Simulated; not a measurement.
**A low-energy model for SrCuO3 (cubic perovskite) (Pm-3m): bands, U and J**

How strongly is the local Coulomb interaction screened in SrCuO3 (cubic perovskite) (Pm-3m)?

Method: non-magnetic LDA, then constrained RPA, plane waves, PAW.

The structure was built from a prototype and need not be the compound's stable phase.

## (1) The starting structure

The structure is cubic, space group Pm-3m (No. 221). Conventional cell: a = 3.767 Å, b = 3.767 Å, c = 3.767 Å, α = 90.00°, β = 90.00°, γ = 90.00°. Nearest to Sr lie 12 O at 2.66 Å. Nearest to Cu lie 6 O at 1.88 Å. Nearest to O lie 2 Cu at 1.88 Å and 4 Sr at 2.66 Å. Farther neighbours and most contacts between anions are not listed.

The structure was relaxed with LDA. The structure type comes from a generator and need not be one that this composition takes. The structure was generated from a model, not taken from a measurement. The runs that relaxed it are not among those shown. The program's search for lower electronic states was switched off, so nothing shows that the state found is the lowest. The default PAW set here is soft_2. Its files were made with PBE.

## (2) LDA bands and orbital weights

This step: DFT, LDA, plane waves, PAW.

Contents of input.yaml:

```yaml
crystal:
  lattice:
    - [0.0, -3.76734982, 0.0]
    - [0.0, 0.0, 3.76734982]
    - [-3.76734982, 0.0, 0.0]
  atoms:
    - { symbol: Sr, position: [0.0, 0.0, 0.0] }
    - { symbol: Cu, position: [0.5, 0.5, 0.5] }
    - { symbol: O, position: [0.5, 0.5, 0.0] }
    - { symbol: O, position: [0.5, 0.0, 0.5] }
    - { symbol: O, position: [0.0, 0.5, 0.5] }
kpoints:
  mp_grid: { grid: [8, 8, 8] }
  band_path:
    path:
      - [[0.0, 0.0, 0.0], [0.0, 0.5, 0.0], [0.5, 0.5, 0.0], [0.0, 0.0, 0.0], [0.5, 0.5, 0.5], [0.0, 0.5, 0.0]]
      - [[0.5, 0.5, 0.5], [0.5, 0.5, 0.0]]
    npoints: 10
hamiltonian:
  xc: lda
scf:
  occupations: { method: gaussian, width: 0.08 }
  n_extra_bands: 19
  max_iter: 150
  lower_state_search: "off"
output:
  eigenvalues: true
  forces: true
  stress: true
  fatbands: true
  write_density: true
  write_potential: true
  elf: true
  volumetric_format: npy
```

On the command line:

```bash
dft run input.yaml --threads 4 --pin off --max-ram 9216MiB --backend cpu --events-out ev --progress --plain --runs-dir out
```

Numbers of over 12 decimals in the logs are rounded to 6 here.

The program printed:

```text
scf.n_extra_bands = 19 over 24 filled bands (N_el = 47.0): the run solves 43 bands
Engine: dft, aarch64-unknown-linux-gnu
Pseudopotentials: kind: paw
Pseudopotential: Sr, paw, valence charge 10, recommended cutoff 420 eV (normal), Sr.paw
Pseudopotential: Cu, paw, valence charge 19, recommended cutoff 420 eV (normal), Cu.paw
Pseudopotential: O, paw, valence charge 6, recommended cutoff 420 eV (normal), O.paw
Functional definition: SPW92
  exchange = slater_x
  correlation = pw_c
Crystal: 5 atoms, lattice volume = 53.470 Å³
Basis set: ecut = 420 eV, 1021 PW (Γ)
Bands: 43, of which v1, the nominal top of the filled ones, is band 24 counted from 1 (23 counted from 0)
Symmetry: 48 space group operations
Space group: Pm-3m (ITA 221), of the structure as read, at distance tolerance 3.8e-5 Å
k-points: 35 of 512
Non-local potential: Sr, projectors of the file, l = 0: 3, l = 1: 2, l = 2: 2
Non-local potential: Cu, projectors of the file, l = 0: 3, l = 1: 2, l = 2: 3, l = 3: 1
Non-local potential: O, projectors of the file, l = 0: 2, l = 1: 2, l = 2: 1
PAW form: soft (Blöchl's): semilocal exchange-correlation on the pseudo side does not see the compensation charge
PAW frozen core: Sr, regenerated for the run's functional, and the local potential with it (the file was generated under x = pbe(κ = 0.804, μ = 0.219515), c = pbe(β = 0.066725))
PAW frozen core: Cu, regenerated for the run's functional, and the local potential with it (the file was generated under x = pbe(κ = 0.804, μ = 0.219515), c = pbe(β = 0.066725))
PAW frozen core: O, regenerated for the run's functional, and the local potential with it (the file was generated under x = pbe(κ = 0.804, μ = 0.219515), c = pbe(β = 0.066725))
PAW one-centre angular grid: Sr, 110 points (default); XC on 64 Gauss nodes
PAW one-centre angular grid: Cu, 590 points (default); XC on 64 Gauss nodes
PAW one-centre angular grid: O, 110 points (default); XC on 64 Gauss nodes
Initial density: superposition of atomic densities (neutral atoms: chi_scale 0, normalization atom), corrected by the library's trained network
Initial wavefunctions: pseudopotential atomic-orbital guess
Functional: x = slater, c = lda
SCF iter   1: F=—  HF=-11665.524547 eV  |F-HF|=—  |Δ(HF+E_count)|=         —  Δρ=2.41e-2  dr2=2.87e-1  ethr=1.77e-3  ⟨swp⟩=7.4  Hψ=7336  notcnv=0  defer=345
preconditioner: auto → Kerker (q_TF=auto, 2.670 Å⁻¹)  [metal: Δε(μ)=0.039 eV  Ē_g=21.212 eV  σ=0.080 eV  W_gap=0.27  n_scr=18 (ndim 8)  ℏωp=30.9 eV  f_vac=0.000  D(μ)=4.94/eV (n_scr^D=80)]
SCF iter   2: F=—  HF=-11665.485490 eV  |F-HF|=—  |Δ(HF+E_count)|=   3.91e-2  Δρ=1.33e-2  dr2=9.46e-2  ethr=6.10e-4  ⟨swp⟩=1.9  Hψ=1900  notcnv=0  defer=406
SCF iter   3: F=—  HF=-11665.467632 eV  |F-HF|=—  |Δ(HF+E_count)|=   1.79e-2  Δρ=2.32e-3  dr2=9.47e-4  ethr=2.01e-4  ⟨swp⟩=2.0  Hψ=1764  notcnv=0  defer=406
SCF iter   4: F=—  HF=-11665.467509 eV  |F-HF|=—  |Δ(HF+E_count)|=   1.23e-4  Δρ=8.98e-4  dr2=4.22e-4  ethr=2.01e-6  ⟨swp⟩=2.0  Hψ=1718  notcnv=0  defer=406
SCF iter   5: F=—  HF=-11665.467406 eV  |F-HF|=—  |Δ(HF+E_count)|=   1.03e-4  Δρ=3.93e-4  dr2=7.96e-5  ethr=8.98e-7  ⟨swp⟩=2.4  Hψ=1612  notcnv=0  defer=406
SCF iter   6: F=—  HF=-11665.467391 eV  |F-HF|=—  |Δ(HF+E_count)|=   1.52e-5  Δρ=1.79e-4  dr2=2.30e-5  ethr=1.69e-7  ⟨swp⟩=2.6  Hψ=1510  notcnv=0  defer=406
SCF iter   7: F=—  HF=-11665.467385 eV  |F-HF|=—  |Δ(HF+E_count)|=   5.75e-6  Δρ=6.73e-5  dr2=2.28e-6  ethr=4.89e-8  ⟨swp⟩=2.6  Hψ=1732  notcnv=0  defer=406
SCF iter   8: F=-11665.467385 eV  HF=-11665.467385 eV  |F-HF|=7.88e-8  |Δ(HF+E_count)|=   5.26e-7  Δρ=1.06e-5  dr2=8.95e-8  ethr=2.13e-10  ⟨swp⟩=16.0  Hψ=12383  notcnv=0
SCF 1 converged in 8 iterations: F = -11665.467385 eV  dr2 = 8.95e-8
  greatest PAW one-centre occupation: 1.000 electrons in one spin orbital (limit 2), on the Cu atom at site 1 (counted from 0), in its partial waves of l = 0
NSCF: frozen V_eff on 62 k-points
SCF converged after 8 iterations
Free energy (F): -11665.467385 eV
Harris-Foulkes:  -11665.467385 eV  (|F-HF|=7.88e-8)
Internal energy: -11665.449263 eV  (E = F + TS)
E sigma→0 (E₀):  -11665.458324 eV
Entropy (-TS):   -0.018122 eV (-3.624 meV/atom)
Fermi energy:    10.165245 eV
--- Per-component energies (eV) ---
  E_band       = -482.857587
  E_kinetic    = 1065.659980
  E_local      = -6729.107887  (includes V_loc(G=0)·N_el)
  E_nonlocal   = 738.003541
  E_hartree    = 2789.806904
  E_xc         = -480.483718
  E_vxc        = -560.057316  (∫ρ·V_xc dr)
  E_paw        = -4616.004287  (= ΣΔE_a)
  E_vpaw       = -576.988139  (= ΣTr[D̂ρ^β])
  E_aug_tail   = 0.007269  (compensation charges beyond the density's cutoff)
  E_ewald      = -4434.365625
  E_core_change = 1.034560  (= ΣΔE_core)
  E_smearing   = -0.018122  (= −TS)
  E_closure    = 0.000000  (closes the sum)
  Σ components = -11665.467385   (vs F -11665.467385, Δ=0.00e0)
--- Forces (eV/Å), atoms counted from 1 ---
  atom   1  Sr    -0.00000000    -0.00000000     0.00000000
  atom   2  Cu    -0.00000000     0.00000000     0.00000000
  atom   3  O     -0.00000000    -0.00000000     0.00000000
  atom   4  O     -0.00000000     0.00000000    -0.00000000
  atom   5  O     -0.00000000     0.00000000     0.00000000
  max |Σ_I F_I| component: 1.22e-28 eV/Å
--- Stress (GPa, compression-positive) ---
        0.688642      -0.000000       0.000000
       -0.000000       0.688642       0.000000
        0.000000      -0.000000       0.688642
  P = ⅓ Tr σ = 0.6886 GPa (6.886 kbar)
--- Band table (eV; the first three rows and the last of 35) ---
  k-point 0: bands = [... 20 lower, 9.1159, 9.1159, 9.8565, 9.8565, 9.8565, 16.1946, 16.1946, 17.4743, ... 15 higher]
  k-point 1: bands = [... 20 lower, 9.1561, 9.1561, 9.8400, 9.8400, 9.8498, 16.4844, 16.5019, 17.8525, ... 15 higher]
  k-point 2: bands = [... 20 lower, 9.2216, 9.2216, 9.8303, 9.8303, 10.0287, 17.2370, 17.2608, 18.8435, ... 15 higher]
  k-point 34: bands = [... 20 lower, 10.3809, 10.3809, 10.3809, 12.7582, 12.7582, 18.0132, 18.0132, 18.0132, ... 15 higher]
```

Elapsed: 3.8 s, on 4 threads of Arm Neoverse V2, shared host; peak memory 0.39 GiB.

The column dr2 measures how far the density is from self-consistency, as an energy; F and HF (Harris–Foulkes) agree once it is small.

This step gave:

```yaml
pressure: 0.6886 GPa
```

The electronic bands at the labelled points (eV, zero at the Fermi level):

| point | band 21 | band 22 | band 23 | band 24 | band 25 | band 26 | band 27 |
| --- | --- | --- | --- | --- | --- | --- | --- |
| Γ | -1.05 | -1.05 | -0.31 | -0.31 | -0.31 | 6.03 | 6.03 |
| halfway | -0.94 | -0.94 | -0.33 | -0.33 | -0.14 | 7.07 | 7.10 |
| X | -0.91 | -0.91 | -0.29 | -0.29 | 0.26 | 8.14 | 8.46 |
| halfway | -1.06 | -0.79 | -0.50 | -0.22 | 1.58 | 8.61 | 9.54 |
| M | -1.20 | -0.67 | -0.67 | 0.12 | 2.58 | 9.03 | 9.18 |
| halfway | -1.07 | -0.82 | -0.73 | -0.47 | 1.01 | 7.65 | 8.15 |
| Γ | -1.05 | -1.05 | -0.31 | -0.31 | -0.31 | 6.03 | 6.03 |
| halfway | -1.01 | -1.01 | -0.45 | 0.94 | 0.94 | 8.31 | 8.31 |
| R | 0.22 | 0.22 | 0.22 | 2.59 | 2.59 | 7.85 | 7.85 |
| halfway | -0.97 | -0.48 | -0.11 | 0.81 | 1.77 | 8.93 | 9.25 |
| X | -0.91 | -0.91 | -0.29 | -0.29 | 0.26 | 8.14 | 8.46 |
| jump to R | 0.22 | 0.22 | 0.22 | 2.59 | 2.59 | 7.85 | 7.85 |
| halfway | -0.39 | -0.39 | 0.17 | 1.08 | 2.59 | 8.44 | 9.00 |
| M | -1.20 | -0.67 | -0.67 | 0.12 | 2.58 | 9.03 | 9.18 |

Of the projections kept (Cu 3d, O 2p), the largest for each band there; the rest of the weight can lie on other orbitals:

| point | band 21 | band 22 | band 23 | band 24 | band 25 | band 26 | band 27 |
| --- | --- | --- | --- | --- | --- | --- | --- |
| Γ | O 2p 0.99 | O 2p 0.99 | O 2p 0.98 | O 2p 0.98 | O 2p 0.98 | Cu 3d 0.01 | Cu 3d 0.01 |
| X | O 2p 0.98 | O 2p 0.98 | O 2p 0.75 | O 2p 0.75 | Cu 3d 0.47 | O 2p 0.07 | O 2p 0.07 |
| M | Cu 3d 0.54 | O 2p 0.65 | O 2p 0.65 | O 2p 0.99 | O 2p 0.65 | O 2p 0.04 | O 2p 0.05 |
| Γ | O 2p 0.99 | O 2p 0.99 | O 2p 0.98 | O 2p 0.98 | O 2p 0.98 | Cu 3d 0.01 | Cu 3d 0.01 |
| R | O 2p 1.00 | O 2p 1.00 | O 2p 1.00 | O 2p 0.66 | O 2p 0.66 | - | - |
| X | O 2p 0.98 | O 2p 0.98 | O 2p 0.75 | O 2p 0.75 | Cu 3d 0.47 | O 2p 0.07 | O 2p 0.07 |

Electrostatic potential energy in the ac plane at fractional y = 0.500, with atoms of Cu and O within 0.2 Å of it. With pseudopotentials it is smooth inside the atoms' cores, unlike the true potential.

Ten even steps from '_' (-47 eV) to '@' (15 eV), each cell a mean:
```
@@@@@@@@@@++::..--**@@@@@@@@
@@@@@@@@@@##====++%%@@@@@@@@
@@@@@@@@@@@@%%##%%@@@@@@@@@@
@@@@@@@@@@%%****##%%@@@@@@@@
++##%%@@%%++--::--**%%@@%%**
::--**%%**::______--##%%++--
__::++%%++..______::**##==..
..::++%%**::______--**%%==::
==++%%@@##==::..::++%%@@##++
%%@@@@@@@@##**++**%%@@@@@@@@
@@@@@@@@@@@@%%%%%%@@@@@@@@@@
@@@@@@@@@@%%++++**%%@@@@@@@@
@@@@@@@@@@++::::--##@@@@@@@@
@@@@@@@@%%==..__::++@@@@@@@@
```
Columns run along a (3.8 Å; values clipped at the 3rd and 97th percentile), rows up along c (3.8 Å). Atoms in or near the plane, at fractional coordinates: Cu at (0.50, 0.50), O at (0.50, 0.00), O at (0.00, 0.50).

Valence density in the ac plane at fractional y = 0.500, with atoms of Cu and O within 0.2 Å of it. It is the smooth field of the valence electrons, not physical close to the nuclei.

Ten steps, logarithmic in the rise over the least value, from '0' (0 e/Å³) to '9' (52 e/Å³), each cell a mean:
```
00001345431000
00001233321000
00000122110000
11000122110011
32111245421123
54212478741134
55312699852235
54312589742234
43211356421123
21100122210011
00000111110000
00001233210000
00001345421000
00002455531000
```
Columns run along a (3.8 Å), rows up along c (3.8 Å). Atoms in or near the plane, at fractional coordinates: Cu at (0.50, 0.50), O at (0.50, 0.00), O at (0.00, 0.50).

[end of part 1 of 2]

[Paths, hosts, dates, memory and timing lines, banners, echoed tables and standing remarks are left out of the program output.]

[Logs are printed without paths, hosts, clocks, repeated set-up lines and the standing remarks that a program may print on its own settings, such as how far it seeks lower states.]

[Runs of the session that timed out or met a known fault of the program may be left out.]

[Hosts, paths, dates, database ids (printed as entryN), source tags and the programs' standing remarks are cut or masked in the printed files.]
